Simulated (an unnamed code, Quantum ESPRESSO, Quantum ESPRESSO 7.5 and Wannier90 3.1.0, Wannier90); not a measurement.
# zigzag Na chain, bond 3.30 Å, width 1.6 Å: Wannier functions and conductance

How many channels does the wire offer, and does a small Wannier basis get them right? The wire: zigzag Na chain, bond 3.30 Å, width 1.6 Å.

Main program and level: Quantum ESPRESSO 7.5 and Wannier90 3.1.0; plane-wave DFT, PBE, GBRV ultrasoft pseudopotentials (cross-check by the unnamed code with PAW datasets).

## Step 1: The structure

The cell holds 2 atoms: 2 Na. Cell: a = 9.000 Å, b = 8.000 Å, c = 5.772 Å, α = 90.0°, β = 90.0°, γ = 90.0°. Vacuum lies along a and b. The structure's axis is c.

## Step 2: SCF with pw.x

Contents of scf.in:

```
&control
  prefix = 'scf'
  outdir = './out'
  pseudo_dir = './pseudo'
  calculation = 'scf'
  tprnfor = .true.
/
&system
  ibrav = 0
  nat = 2
  ntyp = 1
  ecutwfc = 34
  ecutrho = 170
  occupations = 'smearing'
  smearing = 'mv'
  degauss = 0.005
/
&electrons
  conv_thr = 1e-07
  mixing_beta = 0.4
  electron_maxstep = 120
  mixing_mode = 'local-TF'
/
ATOMIC_SPECIES
  Na  22.9898  na_pbe_v1.5.uspp.F.UPF
CELL_PARAMETERS angstrom
  9.00000000000000 0.00000000000000 0.00000000000000
  0.00000000000000 8.00000000000000 0.00000000000000
  0.00000000000000 0.00000000000000 5.77234787586472
ATOMIC_POSITIONS crystal
  Na  -0.088888888900 0.000000000000 0.000000000000
  Na  0.088888888900 0.000000000000 0.500000000000
K_POINTS automatic
  1 1 12 0 0 0
```

Launch:

```console
$ OMP_NUM_THREADS=1 mpirun -n 2 pw.x -nk 1 -in scf.in > scf.out
```

Log:

```text
Program PWSCF v.7.5 starts
[citation notice left out]

     Parallel version (MPI & OpenMP), running on       2 processor cores
     Number of MPI processes:                 2
     Threads/MPI process:                     1

     MPI processes distributed on     1 nodes
[...]
Current dimensions of program PWSCF are:
     Max number of different atomic species (ntypx) = 10
     Max number of k-points (npk) =  40000
     Max angular momentum in pseudopotentials (lmaxx) =  4
     Message from routine setup:
     using ibrav=0 with symmetry is DISCOURAGED, use correct ibrav instead

     R & G space division:  proc/nbgrp/npool/nimage =       2
     Subspace diagonalization in iterative solution of the eigenvalue problem:
     a serial algorithm will be used

     Parallelization info
     --------------------
     sticks:   dense  smooth     PW     G-vecs:    dense   smooth      PW
     Min        1744    1393    384                52508    37557    5434
     Max        1745    1394    385                52509    37558    5435
     Sum        3489    2787    769               105017    75115   10869

     Using Slab Decomposition

     bravais-lattice index     =            0
     lattice parameter (alat)  =      17.0075  a.u.
     unit-cell volume          =    2804.6689 (a.u.)^3
     number of atoms/cell      =            2
     number of atomic types    =            1
     number of electrons       =        18.00
     number of Kohn-Sham states=           13
     kinetic-energy cutoff     =      34.0000  Ry
     charge density cutoff     =     170.0000  Ry
     scf convergence threshold =      1.0E-07
     mixing beta               =       0.4000
     number of iterations used =            8  local-TF  mixing
     Exchange-correlation=  SLA  PW   PBX  PBC
                           (   1   4   3   4   0   0   0)

     celldm(1)=  17.007535  celldm(2)=   0.000000  celldm(3)=   0.000000
     celldm(4)=   0.000000  celldm(5)=   0.000000  celldm(6)=   0.000000

     crystal axes: (cart. coord. in units of alat)
               a(1) = (   1.000000   0.000000   0.000000 )
               a(2) = (   0.000000   0.888889   0.000000 )
               a(3) = (   0.000000   0.000000   0.641372 )

     reciprocal axes: (cart. coord. in units 2 pi/alat)
               b(1) = (  1.000000  0.000000  0.000000 )
               b(2) = (  0.000000  1.125000  0.000000 )
               b(3) = (  0.000000  0.000000  1.559158 )

     PseudoPot. # 1 for Na read from file:
     ./pseudo/na_pbe_v1.5.uspp.F.UPF
     Pseudo is Ultrasoft, Zval =  9.0
     Generated by new atomic code, or converted to UPF format
     Using radial grid of  819 points,  5 beta functions with:
                l(1) =   0
                l(2) =   0
                l(3) =   1
                l(4) =   1
                l(5) =   2
     Q(r) pseudized with  8 coefficients,  rinner =    1.250   1.250   1.250
                                                       1.250   1.250

     atomic species   valence    mass     pseudopotential
     Na                9.00    22.98980     Na( 1.00)

      8 Sym. Ops., with inversion, found ( 4 have fractional translation)

   Cartesian axes

     site n.     atom                  positions (alat units)
         1        Na     tau(   1) = (  -0.0888889   0.0000000   0.0000000  )
         2        Na     tau(   2) = (   0.0888889   0.0000000   0.3206860  )

     number of k points=     7  Marzari-Vanderbilt smearing, width (Ry)=  0.0050
                       cart. coord. in units 2pi/alat
        k(    1) = (   0.0000000   0.0000000   0.0000000), wk =   0.1666667
        k(    2) = (   0.0000000   0.0000000   0.1299298), wk =   0.3333333
        k(    3) = (   0.0000000   0.0000000   0.2598596), wk =   0.3333333
        k(    4) = (   0.0000000   0.0000000   0.3897894), wk =   0.3333333
        k(    5) = (   0.0000000   0.0000000   0.5197192), wk =   0.3333333
        k(    6) = (   0.0000000   0.0000000   0.6496490), wk =   0.3333333
        k(    7) = (   0.0000000   0.0000000  -0.7795788), wk =   0.1666667

     Dense  grid:   105017 G-vectors     FFT dimensions: (  72,  64,  48)

     Smooth grid:    75115 G-vectors     FFT dimensions: (  64,  60,  48)

     Estimated max dynamical RAM per process >     127.91 MB

     Estimated total dynamical RAM >     255.83 MB

     Initial potential from superposition of free atoms

     starting charge      17.9874, renormalised to      18.0000

     negative rho (up, down):  1.466E-05 0.000E+00
     Starting wfcs are   10 randomized atomic wfcs +    3 random wfcs

     total cpu time spent up to now is        0.4 secs

     per-process dynamical memory:    37.6 Mb

     Self-consistent Calculation

     iteration #  1     ecut=    34.00 Ry     beta= 0.40
     Davidson diagonalization with overlap
     ethr =  1.00E-02,  avg # of iterations =  8.4

     Threshold (ethr) on eigenvalues was too large:
     Diagonalizing with lowered threshold

     Davidson diagonalization with overlap
     ethr =  4.10E-05,  avg # of iterations =  9.4

     total cpu time spent up to now is        2.4 secs

     total energy              =    -190.61618855 Ry
     estimated scf accuracy    <       0.00943645 Ry

     iteration #  2     ecut=    34.00 Ry     beta= 0.40
[...]
total energy              =    -190.61458667 Ry
     estimated scf accuracy    <       0.00617491 Ry

     iteration #  3     ecut=    34.00 Ry     beta= 0.40
[...]
total energy              =    -190.61540922 Ry
     estimated scf accuracy    <       0.00031976 Ry

     iteration #  4     ecut=    34.00 Ry     beta= 0.40
[...]
total energy              =    -190.61549604 Ry
     estimated scf accuracy    <       0.00010399 Ry

     iteration #  5     ecut=    34.00 Ry     beta= 0.40
[...]
total energy              =    -190.61550906 Ry
     estimated scf accuracy    <       0.00007097 Ry

     iteration #  6     ecut=    34.00 Ry     beta= 0.40
[...]
total energy              =    -190.61552524 Ry
     estimated scf accuracy    <       0.00000540 Ry

     iteration #  7     ecut=    34.00 Ry     beta= 0.40
[...]
total energy              =    -190.61552698 Ry
     estimated scf accuracy    <       0.00000115 Ry

     iteration #  8     ecut=    34.00 Ry     beta= 0.40
[...]
total energy              =    -190.61552778 Ry
     estimated scf accuracy    <       0.00000016 Ry

     iteration #  9     ecut=    34.00 Ry     beta= 0.40
[...]
End of self-consistent calculation

          k = 0.0000 0.0000 0.0000 (  9359 PWs)   bands (ev):

   -55.5820 -55.5787 -27.5158 -27.5051 -27.5022 -27.4957 -27.4956 -27.4709
    -3.1091  -0.6940  -0.2146   0.1099   0.8492

          k = 0.0000 0.0000 0.1299 (  9383 PWs)   bands (ev):

   -55.5820 -55.5788 -27.5158 -27.5054 -27.5021 -27.4959 -27.4951 -27.4713
    -3.0772  -0.6657  -0.1846   0.1398   0.5780

          k = 0.0000 0.0000 0.2599 (  9346 PWs)   bands (ev):

   -55.5818 -55.5789 -27.5155 -27.5060 -27.5017 -27.4960 -27.4936 -27.4724
    -2.9814  -0.5868  -0.0946   0.0074   0.2288

          k = 0.0000 0.0000 0.3898 (  9374 PWs)   bands (ev):

   -55.5816 -55.5792 -27.5151 -27.5071 -27.5013 -27.4966 -27.4914 -27.4742
    -2.8223  -0.6408  -0.3507   0.0553   0.3733

          k = 0.0000 0.0000 0.5197 (  9374 PWs)   bands (ev):

   -55.5812 -55.5795 -27.5142 -27.5086 -27.5005 -27.4973 -27.4886 -27.4765
    -2.6003  -1.1131  -0.1851   0.2649   0.5570

          k = 0.0000 0.0000 0.6496 (  9368 PWs)   bands (ev):

   -55.5808 -55.5799 -27.5131 -27.5101 -27.4997 -27.4981 -27.4854 -27.4792
    -2.3165  -1.5694   0.0742   0.5337   0.6406

[...]
the Fermi energy is    -1.9627 ev

!    total energy              =    -190.61552821 Ry
     estimated scf accuracy    <       0.00000003 Ry
     smearing contrib. (-TS)   =      -0.00027349 Ry
     internal energy E=F+TS    =    -190.61525473 Ry

     The total energy is F=E-TS. E is the sum of the following terms:
     one-electron contribution =    -266.47981883 Ry
     hartree contribution      =     131.24948751 Ry
     xc contribution           =     -28.49310495 Ry
     ewald contribution        =     -26.89181846 Ry

     convergence has been achieved in   9 iterations

     Forces acting on atoms (cartesian axes, Ry/au):

     atom    1 type  1   force =    -0.00384613    0.00000000    0.00000000
     atom    2 type  1   force =     0.00384613    0.00000000    0.00000000

     Total force =     0.005439     Total SCF correction =     0.000323

[...]
=------------------------------------------------------------------------------=
   JOB DONE.
=------------------------------------------------------------------------------=
```

Run time: 9.7 s. Hardware: 2 MPI ranks of Arm Neoverse V2, shared host; peak memory 0.33 GiB; 19 s of CPU time.

Read from the output:

- free energy: -2593.4564 eV
- Fermi energy: -1.963 eV

The program's own clock; routines nest. Time by routine:

```tsv
routine	wall time (s)	calls
PWSCF	9.11	1
electrons	8.51	1
c_bands	4.56	10
cegterg	4.41	70
h_psi	3.66	371
fftw	3.5	5890
vloc_psi	3.32	371
sum_band	1.69	10
mix_rho	1.14	10
newd	0.86	10
ffts	0.6	640
init_run	0.39	1
v_of_rho	0.34	10
calbec	0.23	469
```

The run needed 9 iterations to bring the estimated error under 1e-07 Ry; the largest force on any atom, held or free, is 0.10 eV/Å.

## Step 3: Full uniform mesh without symmetry

Wannier90 needs the states on a whole uniform mesh, listed point by point, without symmetry.

nscf.in is the input of step 2 with these lines changed:

```diff
@@ -1,7 +1,6 @@
 &control
-  prefix = 'scf'
+  prefix = 'nscf'
   outdir = './out'
   pseudo_dir = './pseudo'
-  calculation = 'scf'
-  tprnfor = .true.
+  calculation = 'nscf'
 /
@@ -16,5 +15,8 @@
   degauss = 0.005
+  nosym = .true.
+  noinv = .true.
+  nbnd = 17
 /
 &electrons
-  conv_thr = 1e-07
+  conv_thr = 1e-09
   mixing_beta = 0.4
@@ -22,2 +24,3 @@
   mixing_mode = 'local-TF'
+  diago_full_acc = .true.
 /
@@ -32,3 +35,9 @@
   Na  0.088888888900 0.000000000000 0.500000000000
-K_POINTS automatic
-  1 1 12 0 0 0
+K_POINTS crystal
+6
+  0.0000000000 0.0000000000 0.0000000000 0.1666666667
+  0.0000000000 0.0000000000 0.1666666667 0.1666666667
+  0.0000000000 0.0000000000 0.3333333333 0.1666666667
+  0.0000000000 0.0000000000 0.5000000000 0.1666666667
+  0.0000000000 0.0000000000 0.6666666667 0.1666666667
+  0.0000000000 0.0000000000 0.8333333333 0.1666666667
```

Launch:

```console
$ cp -r out/scf.save out/nscf.save
$ cp out/scf.xml out/nscf.xml
$ OMP_NUM_THREADS=1 mpirun -n 2 pw.x -nk 1 -in nscf.in > nscf.out
```

Log:

```text
[banner, memory and clock lines left out]
Program PWSCF v.7.5 starts
[citation notice left out]

[...]
bravais-lattice index     =            0
     lattice parameter (alat)  =      17.0075  a.u.
     unit-cell volume          =    2804.6689 (a.u.)^3
     number of atoms/cell      =            2
     number of atomic types    =            1
     number of electrons       =        18.00
     number of Kohn-Sham states=           17
     kinetic-energy cutoff     =      34.0000  Ry
     charge density cutoff     =     170.0000  Ry
     Exchange-correlation=  SLA  PW   PBX  PBC
                           (   1   4   3   4   0   0   0)

[...]
PseudoPot. # 1 for Na read from file:
     ./pseudo/na_pbe_v1.5.uspp.F.UPF
     Pseudo is Ultrasoft, Zval =  9.0
     Generated by new atomic code, or converted to UPF format
     Using radial grid of  819 points,  5 beta functions with:
                l(1) =   0
                l(2) =   0
                l(3) =   1
                l(4) =   1
                l(5) =   2
     Q(r) pseudized with  8 coefficients,  rinner =    1.250   1.250   1.250
                                                       1.250   1.250

     atomic species   valence    mass     pseudopotential
     Na                9.00    22.98980     Na( 1.00)

     No symmetry found

[...]
number of k points=     6  Marzari-Vanderbilt smearing, width (Ry)=  0.0050
[...]
Dense  grid:   105017 G-vectors     FFT dimensions: (  72,  64,  45)

     Smooth grid:    75115 G-vectors     FFT dimensions: (  64,  60,  45)

     The potential is recalculated from file :
     ./out/nscf.save/charge-density

     Starting wfcs are   10 randomized atomic wfcs +    7 random wfcs

     Band Structure Calculation
     Davidson diagonalization with overlap
     c_bands:  1 eigenvalues not converged

     ethr =  5.56E-12,  avg # of iterations = 78.7

     End of band structure calculation

          k = 0.0000 0.0000 0.0000 (  9359 PWs)   bands (ev):

   -55.5817 -55.5784 -27.5154 -27.5048 -27.5019 -27.4954 -27.4953 -27.4705
    -3.1088  -0.6938  -0.2142   0.1098   0.8483   0.9580   1.7896   2.0821
     2.7314

          k = 0.0000 0.0000 0.2599 (  9346 PWs)   bands (ev):

   -55.5815 -55.5786 -27.5151 -27.5057 -27.5014 -27.4957 -27.4933 -27.4720
    -2.9811  -0.5865  -0.0942   0.0077   0.2287   0.9728   2.1553   2.3592
     2.7815

[...]
the Fermi energy is    -1.9624 ev
     (compare with:    -1.9627 eV, computed in scf)

[...]
```

The job ended after 7.6 s (2 MPI ranks; peak memory 0.13 GiB).

Numbers from this step:

```
Fermi energy : -1.962 eV
```

The program's own clock; routines nest. Time by routine:

```tsv
routine	wall time (s)	calls
PWSCF	7.04	1
electrons	6.75	1
c_bands	6.75	1
cegterg	6.57	26
h_psi	4.83	504
vloc_psi	4.36	504
fftw	3.9	6622
h_psi:calbec	0.23	504
calbec	0.23	504
init_run	0.22	1
add_vuspsi	0.22	504
s_psi	0.2	504
cdiaghg	0.13	478
newd	0.09	1
```

(Continued in part 2 of 5.)

[Logs are printed without paths, hosts, clocks, repeated set-up lines and the standing remarks that a program may print on its own settings, such as how far it seeks lower states.]

[Hosts, paths, dates, database ids (printed as entryN), source tags and the programs' standing remarks are cut or masked in the printed files.]

[Maps of the electrostatic potential energy from the unnamed code leave out the sawtooth potential of an applied field or a dipole correction, so their vacuum need not be flat; planar profiles and work functions include it.]
